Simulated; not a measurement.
Entries from a set of simulations; values are calculated unless marked as measured.

**Simulated STM of Ag(110)-(1x3) missing row**

The cell holds 14 atoms: 14 Ag. Cell: a = 12.270 Å, b = 2.892 Å, c = 22.784 Å, α = 90.0°, β = 90.0°, γ = 90.0°. Vacuum lies along c.

- method: plane-wave DFT, LDA, built-in PAW; Tersoff-Hamann images (and 1 further level or step)
- program: unnamed code
- settings of one run: cutoff 420 eV, 6×20×1 k-mesh, Fermi-Dirac occupations, smearing width 0.05 eV, surface Ag(110)-(1x3) missing row, biases (-0.05, -0.4, -1.2, 0.05, 0.4, 1.2) V, heights (3, 5) Å
- cost: 4 runs, 24 min in all on 4 threads of Arm Neoverse N1, shared host (the runs of this entry)
- notes: The program’s warnings: xc potential rough in thin density. Windows of 0.1 eV or less hold few states of the mesh, so their images are sensitive to sampling. The in-plane cell was held at the value typed in, not relaxed. Spin-orbit coupling is left out, which matters for the bands of elements this heavy.
- work function: 4.72 eV
- filled states, sample bias -0.05 V, setpoint the mean density at 3 Å: corrugation 1.5 Å, highest over Ag
- filled states, sample bias -0.05 V, setpoint the mean density at 5 Å: corrugation 1.0 Å, highest over Ag
- filled states, sample bias -0.4 V, setpoint the mean density at 3 Å: corrugation 1.2 Å, highest over Ag
- filled states, sample bias -0.4 V, setpoint the mean density at 5 Å: corrugation 0.71 Å, highest over Ag
- filled states, sample bias -1.2 V, setpoint the mean density at 3 Å: corrugation 1.5 Å, highest over Ag
- filled states, sample bias -1.2 V, setpoint the mean density at 5 Å: corrugation 0.96 Å, highest over Ag
- empty states, sample bias +0.05 V, setpoint the mean density at 3 Å: corrugation 1.1 Å, highest over Ag
- empty states, sample bias +0.05 V, setpoint the mean density at 5 Å: corrugation 0.70 Å, highest over Ag
- empty states, sample bias +0.4 V, setpoint the mean density at 3 Å: corrugation 1.1 Å, highest over Ag
- empty states, sample bias +0.4 V, setpoint the mean density at 5 Å: corrugation 0.67 Å, highest over Ag
- empty states, sample bias +1.2 V, setpoint the mean density at 3 Å: corrugation 1.5 Å, highest over Ag
- empty states, sample bias +1.2 V, setpoint the mean density at 5 Å: corrugation 1.2 Å, highest over Ag

The bright spots lie over Ag in the filled states and over Ag in the empty states, with corrugations from 0.67 to 1.5 Å. Between 3 and 5 Å the density falls as exp(−2κz) with κ from 1.04 to 1.23 Å⁻¹, so the current drops by a factor of 7.9 to 12 per ångström.

[Hosts, paths, dates, database ids (printed as entryN), source tags and the programs' standing remarks are cut or masked in the printed files.]
